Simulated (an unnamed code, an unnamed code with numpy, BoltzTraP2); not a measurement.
# TiO2 (invented, CdI2 type): polar coupling, polarons and model mobilities

Wanted: Fröhlich constants, polaron energies and a first estimate of mobilities in TiO2 (invented, CdI2 type). The cell was relaxed beforehand at this level; its volume lies 2.1 % under that of the starting entry.

Calculated with the unnamed code; DFT PBE+D4, scalar-relativistic, plane waves, PAW.

This is a report of a sequence of runs, with most program output left out.

**1. The structure**

The structure is trigonal, space group P-3m1 (No. 164). Conventional cell: a = 2.977 Å, b = 2.977 Å, c = 4.637 Å, α = 90.00°, β = 90.00°, γ = 120.00°. Nearest to Ti lie 6 O at 1.97 Å. O has 3 Ti at 1.97 Å nearest. Farther neighbours and most contacts between anions are not listed.

**2. Tight relaxation**

The runs that follow take small differences, which need a base closer to rest than an ordinary relaxation gives.

Input file input.yaml:

```yaml
crystal:
  lattice:
    - [2.9769988087, 0.0, 0.0]
    - [-1.4884994044, 2.5781565954, 0.0]
    - [0.0, 0.0, 4.6366650279]
  atoms:
    - { symbol: Ti, position: [0.0, 0.0, 0.0] }
    - { symbol: O, position: [0.3333333333, 0.6666666667, 0.2076903963] }
    - { symbol: O, position: [0.6666666667, 0.3333333333, 0.7923096037] }
kpoints:
  mp_grid: { grid: [9, 9, 6] }
hamiltonian:
  xc: pbe
  dispersion: d4
scf:
  occupations: { method: fixed }
output:
  forces: true
  stress: true
  eigenvalues: true
relax:
  adjacent_minimum: "off"
  f_tol: 0.001
  max_steps: 60
  cell: { stress_tol: 0.01 }
```

On the command line:

```sh
dft run input.yaml --threads 2 --pin off --max-ram 5120MiB --backend cpu --events-out ev --progress --plain --runs-dir out
```

Run time: 4.3 s. Hardware: 2 threads of Intel Xeon 6975P-C (Granite Rapids), shared host; peak memory 0.4 GiB.

Little changed from the start: no atom moved by 0.005 Å and no cell edge by 0.1 %.

This step gave:

```
free energy                         : -3638.8033 eV
pressure                            : 0.002003 GPa
energy per atom                     : -1212.9344 eV
volume per atom                     : 11.86 Å³
VBM k                               : 0.1111, 0.1111, 0
CBM k                               : 0, 0, -0.5
gap on the ground-state mesh        : 2.542 eV
direct gap on the ground-state mesh : 2.736 eV
```

**3. Effective masses**

The curvature is taken from levels at small steps around each extremum, in 13 directions and at two step lengths.

Input file input.yaml:

```yaml
crystal:
  lattice:
    - [2.9770532342, 0.0, 0.0]
    - [-1.4885266171, 2.5782037292, 0.0]
    - [0.0, 0.0, 4.6338928988]
  atoms:
    - { symbol: Ti, position: [0.0, 0.0, 0.0] }
    - { symbol: O, position: [0.3333333333, 0.6666666667, 0.2078223908] }
    - { symbol: O, position: [0.6666666667, 0.3333333333, 0.7921776092] }
kpoints:
  mp_grid: { grid: [9, 9, 6] }
hamiltonian:
  xc: pbe
  dispersion: d4
scf:
  occupations: { method: gaussian, width: 0.01 }
  n_extra_bands: 9
output:
  eigenvalues: true
  eigenstates:
    kpoints:
      - [0.0, 0.0, -0.5]
      - [0.003790502, -0.001895251, -0.5]
      - [0.0, 0.003282671, -0.5]
      - [0.0, 0.0, -0.494099944]
      - [0.00268029, 0.000981054, -0.5]
      - [0.00268029, -0.003661344, -0.5]
      - [0.00268029, -0.001340145, -0.495828031]
      - [0.00268029, -0.001340145, -0.504171969]
      [... 204 more points cut here ...]
checkpoint:
  read: start.run
  write: ck
  compress: false
  write_wavefunctions: false
  write_every: 100000
```

The job ended after 1.9 s (2 threads; peak memory 0.38 GiB; 3.6 s of CPU time).

This step gave:

| Quantity | Value |
| --- | --- |
| free energy | -3638.8034 eV |
| energy per atom | -1212.9345 eV |
| gap | 2.542 eV |
| least direct gap at the extrema | 2.949 eV |

Principal masses from central differences at 0.008 and 0.03 1/Å; none where several bands meet, where no mass tensor could be fitted or where the gap at the point is too small for a parabola. Band extrema:

| band | point | k1 | k2 | k3 | valleys in the zone | degeneracy | E - E_VBM (eV) | direct gap there (eV) | m1 (m_e) | m2 (m_e) | m3 (m_e) | DOS mass of one valley (m_e) | conductivity mass (m_e) | non-parabolicity (1/eV) |
| --- | --- | --- | --- | --- | --- | --- | --- | --- | --- | --- | --- | --- | --- | --- |
| conduction | A | 0 | 0 | -0.5 | 1 | 2 | 2.542 | 2.949 | - | - | - | - | - | - |
| conduction | K | 0.3333 | 0.3333 | 0 | 2 | 1 | 2.687 | 3.811 | 1.57 | 1.57 | 4.79 | 2.27 | 2.02 | - |
| conduction | M | 0 | -0.5 | 0 | 3 | 1 | 2.784 | 3.974 | 1.68 | 2.27 | 40.2 | 5.36 | 2.83 | - |
| valence | Γ-K 0.33 | 0.1098 | 0.1098 | 0 | 6 | 1 | 0 | 3.061 | 1.56 | 1.98 | 6.14 | 2.67 | 2.29 | - |

The refined gap is 2.542 eV, within a few meV of the value on the ground-state mesh.

**4. Deformation potentials**

Levels of different cells share no zero. Differences between bands need none; single edges are taken against the potential at the nuclei and a deep semicore band.

This step: DFT PBE+D4, scalar-relativistic, plane waves, PAW (unnamed code with numpy post-processing).

This step gave:

* conduction volume potential: 0.573 eV, from the deepest semicore band
* valence volume potential: 2.389 eV, from the deepest semicore band
* longitudinal constants: 361.6, 361.6, 33.1 GPa, along x, y and z of the run's Cartesian frame, ions relaxed
* modulus for uniform scaling (Voigt): 106.2 GPa
* bulk modulus: 30.3 GPa
* volume deformation potential of the gap: -1.816 eV, dE_gap/dlnV
* pressure coefficient of the gap: -28.2 meV/GPa

Central differences at +-0.005; hydro per unit volume strain; mean over a degenerate set; potential at the nuclei: smooth potential under a Gaussian of 0.2 Å, mean over atoms; neither reference gives absolute potentials. Deformation, by row:

| strain | band | point | kx (Å⁻¹) | ky (Å⁻¹) | kz (Å⁻¹) | dE/d(strain), from the electrostatic potential at the nuclei (eV) | the same from the deepest semicore band (eV) | lowest branch less the mean (eV) | highest branch less the mean (eV) |
| --- | --- | --- | --- | --- | --- | --- | --- | --- | --- |
| hydro | conduction | A | 0 | 0 | -0.678 | -0.878 | 0.573 | 0 | 0 |
| hydro | conduction | K | -1.407 | 0 | 0 | -2.467 | -1.015 | - | - |
| hydro | conduction | M | -1.055 | 0.609 | 0 | 0.484 | 1.935 | - | - |
| hydro | valence | Γ-K 0.33 | -0.463 | 0 | 0 | 0.938 | 2.389 | - | - |
| xx | conduction | A | 0 | 0 | -0.678 | -1.375 | 0.773 | -2.143 | 2.143 |
| xx | conduction | K | -1.407 | 0 | 0 | -4.093 | -1.946 | - | - |
| xx | conduction | M | -1.055 | 0.609 | 0 | 1.274 | 3.421 | - | - |
| xx | conduction | M | 0 | -1.219 | 0 | -0.66 | 1.487 | - | - |
| xx | valence | Γ-K 0.33 | -0.463 | 0 | 0 | 1.976 | 4.124 | - | - |
| xx | valence | Γ-K 0.33 | -0.232 | -0.401 | 0 | 2.023 | 4.17 | - | - |
| zz | conduction | A | 0 | 0 | -0.678 | 0.113 | 0.172 | 0 | 0 |
| zz | conduction | K | -1.407 | 0 | 0 | 0.782 | 0.842 | - | - |
| zz | conduction | M | -1.055 | 0.609 | 0 | 0.191 | 0.251 | - | - |
| zz | valence | Γ-K 0.33 | -0.463 | 0 | 0 | -1.261 | -1.201 | - | - |

One per cent more volume, by uniform scaling, moves the gap of 2.54 eV by -18 meV.

**5. Zone-centre phonons and dielectric response**

Polar scattering is set by the two dielectric constants and the longitudinal optical modes, which linear response at the zone centre gives.

This step: DFT PBE+D4, scalar-relativistic, plane waves, PAW (unnamed code).

input.yaml, the sections that differ from step 3:

```yaml
scf:
  occupations: { method: fixed }
output:
  eigenvalues: true
phonons:
  method: dfpt
  dielectric: true
  rigid_motions: translations
# crystal, kpoints, hamiltonian: as in step 3
# checkpoint: removed
```

Elapsed: 31 s, on 2 threads; peak memory 0.82 GiB; 60 s of CPU time.

This step gave:

```
free energy     : -3638.8033 eV
energy per atom : -1212.9344 eV
VBM k           : 0.2222, -0.1111, 0
point group     : -3m
```

ε∞:

```
7.12 0.00 0.00
0.00 7.12 0.00
0.00 0.00 2.83
```

ε₀ (ions relaxed, fixed cell):

```
200.3   0.0   0.0
  0.0 200.3   0.0
  0.0   0.0   3.7
```

Born charge (rows field, columns displacement) (e), principal values of the symmetric part by kind of site:

| atom | atoms with these values | low | middle | high | mean |
| --- | --- | --- | --- | --- | --- |
| Ti1 | 1 | 1.93 | 7.03 | 7.03 | 5.33 |
| O2 | 2 | -3.51 | -3.51 | -0.96 | -2.66 |

In full for O2:

```
-3.51  0.00  0.00
 0.00 -3.51  0.00
 0.00  0.00 -0.96
```

Transverse modes. Lines of the infrared spectrum (strongest = 100):

| position (cm⁻¹) | label | IR intensity ((D/A)^2/amu), degenerate modes summed, relative |
| --- | --- | --- |
| 136 | Eu | 100 |
| 489 | Eg | 0.0 |
| 540 | A2u | 3.8 |
| 588 | A1g | 0.0 |

No LO-TO term; unit eigenvectors of the mass-weighted matrix. The modes at Γ (shares of kinetic energy by element, %):

| mode | frequency (cm⁻¹) | symmetry | Ti % | O % |
| --- | --- | --- | --- | --- |
| 1 | 0.0 | - | 60 | 40 |
| 2 | 0.0 | - | 60 | 40 |
| 3 | 0.0 | - | 60 | 40 |
| 4 | 135.8 | Eu | 40 | 60 |
| 5 | 135.8 | Eu | 40 | 60 |
| 6 | 489.4 | Eg | 0 | 100 |
| 7 | 489.4 | Eg | 0 | 100 |
| 8 | 539.9 | A2u | 40 | 60 |
| 9 | 588.4 | A1g | 0 | 100 |

Displacements in mode 5 (135.8 cm⁻¹), the largest set to 1:
```
Ti1 -0.02  0.67  0.00
O2   0.04 -1.00  0.00
O3   0.04 -1.00  0.00
```

Displacements in mode 6 (489.4 cm⁻¹), the largest set to 1:
```
Ti1  0.00  0.00  0.00
O2  -0.06  1.00  0.00
O3   0.06 -1.00  0.00
```

The ions raise the dielectric constant from 5.69 to 135, as means over the axes. At Γ itself the modes leave out the LO-TO term; with it the longitudinal polar modes lie above their transverse partners.

**6. Polaron and mobility models**

The masses and dielectric data now enter closed formulas: Feynman's polaron for polar coupling.

This step: DFT PBE+D4, scalar-relativistic, plane waves, PAW (unnamed code with numpy post-processing).

Numbers from this step:

- electron hydrogenic level: 1.33 meV, effective-mass donor or acceptor, conductivity mass and static constant
- electron bohr radius: 40.3 Å
- hole hydrogenic level: 1.72 meV, effective-mass donor or acceptor, conductivity mass and static constant
- hole bohr radius: 31.1 Å
- Wannier exciton binding: 421, 0.748 meV, with eps_inf and with eps_static

Isotropic Froehlich model, one effective LO mode; binding, v, w, mass and radius near 0 K, while the mobility takes v and w at 300 K. Polarons, by row:

| carrier | Froehlich alpha | alpha hw (meV) | Feynman binding energy (meV) | v | w | model mass v²/w² (band masses) | radius (Å) | Hellwarth mobility at 300 K (cm²/Vs) |
| --- | --- | --- | --- | --- | --- | --- | --- | --- |
| electron | 4.23 | 360 | 387 | 3.71 | 2.26 | 2.7 | 3.82 | 3.09 |
| hole | 3.48 | 296 | 314 | 3.49 | 2.41 | 2.09 | 5.25 | 3.61 |

Polar modes alone. Electron mobility, Hellwarth polaron against temperature:

| temperature (K) | electron mobility, Hellwarth polaron (cm²/Vs) |
| --- | --- |
| 100 | 900 |
| 150 | 48.3 |
| 200 | 11.9 |
| 300 | 3.09 |
| 400 | 1.63 |
| 500 | 1.14 |
| 700 | 0.797 |

Polar modes alone. Hole mobility, Hellwarth polaron against temperature:

| temperature (K) | hole mobility, Hellwarth polaron (cm²/Vs) |
| --- | --- |
| 100 | 1060 |
| 150 | 56.1 |
| 200 | 13.8 |
| 300 | 3.61 |
| 400 | 1.92 |
| 500 | 1.34 |
| 700 | 0.923 |

Formulas: α = (e²/4πε₀ħ)(1/ε∞ − 1/ε₀)√(m/2ħω) with the density-of-states mass of one valley; Feynman's variational v and w at temperature (Ōsaka), with Hellwarth's mobility on the conductivity mass; acoustic rate ∝ D² kT g(E)/C; Brooks–Herring impurities; elastic rates added at each energy, and the polar term solved with its in-scattering on Rode's ladder of energies E ± ħω; hydrogenic level 13.6 eV · m/ε₀² on the conductivity mass.

The models took:

| Property | Result |
| --- | --- |
| masses from | DFT PBE+D4, scalar-relativistic, plane waves, PAW  |
| coupling from | DFT PBE+D4, scalar-relativistic, plane waves, PAW  |
| ε∞ | 5.685  |
| ε static | 134.8  |
| LO energy | 85.25 meV, effective (Hellwarth-Biaggio B) |
| longitudinal modulus | 252.1 GPa |
| potential reference | deepest semicore band  |
| electron DOS mass | 3.94 m_e, one valley and band |
| electron conductivity mass | 1.77 m_e |
| electron valleys or bands | 2  |
| hole DOS mass | 2.67 m_e, one valley and band |
| hole conductivity mass | 2.29 m_e |
| hole valleys or bands | 6  |

**7. Outcome**

| Item | Value |
| --- | --- |
| electron polaron | α = 4.23, binding 387 meV, Hellwarth mobility (polar modes) 3.09 cm²/Vs at 300 K |
| hole polaron | α = 3.48, binding 314 meV, Hellwarth mobility (polar modes) 3.61 cm²/Vs at 300 K |
| electron hydrogenic level | 1.33 meV, effective-mass donor or acceptor, conductivity mass and static constant |
| electron bohr radius | 40.3 Å |
| hole hydrogenic level | 1.72 meV, effective-mass donor or acceptor, conductivity mass and static constant |
| hole bohr radius | 31.1 Å |
| Wannier exciton binding | 421, 0.748 meV, with eps_inf and with eps_static |

In words: Both carriers couple with intermediate strength, and form large polarons of raised mass. No relaxation-time mobility is given for the electron: its polar coupling is too strong for a scattering picture. No relaxation-time mobility is given for the hole: its polar coupling is too strong for a scattering picture. The continuum model cannot tell whether a carrier traps itself on a few atoms, as holes do in many halides and oxides. The pressure coefficient in the table follows from the strain along each axis, since pressure strains this cell unevenly. The masses differ strongly by direction, which one averaged mobility hides. These are closed-form models on parabolic, isotropic bands, good for trends. They leave out intervalley, optical deformation and piezoelectric scattering, so where polar coupling is weak the mobilities can be several times too high, for holes up to ten times. Semilocal functionals usually give gaps that are too small, and light masses that are too light along with them. The structure was built on a prototype and is not known to exist; its stability against other structures was not tested. Heavy hole masses rest on level differences of a few meV, which the changing plane-wave count disturbs at this cutoff; they can be off by a quarter. In the phonons the dispersion term enters with its coefficients frozen at the resting geometry. Below cubic symmetry pressure strains the axes unequally, so the pressure coefficient is built from the potentials along the axes and differs from −a/B.

[Launcher and loader lines and one remark on files are left out of these logs.]

[Logs are printed without paths, hosts, clocks, repeated set-up lines and the standing remarks that a program may print on its own settings, such as how far it seeks lower states.]

[Hosts, paths, dates, database ids (printed as entryN), source tags and the programs' standing remarks are cut or masked in the printed files.]
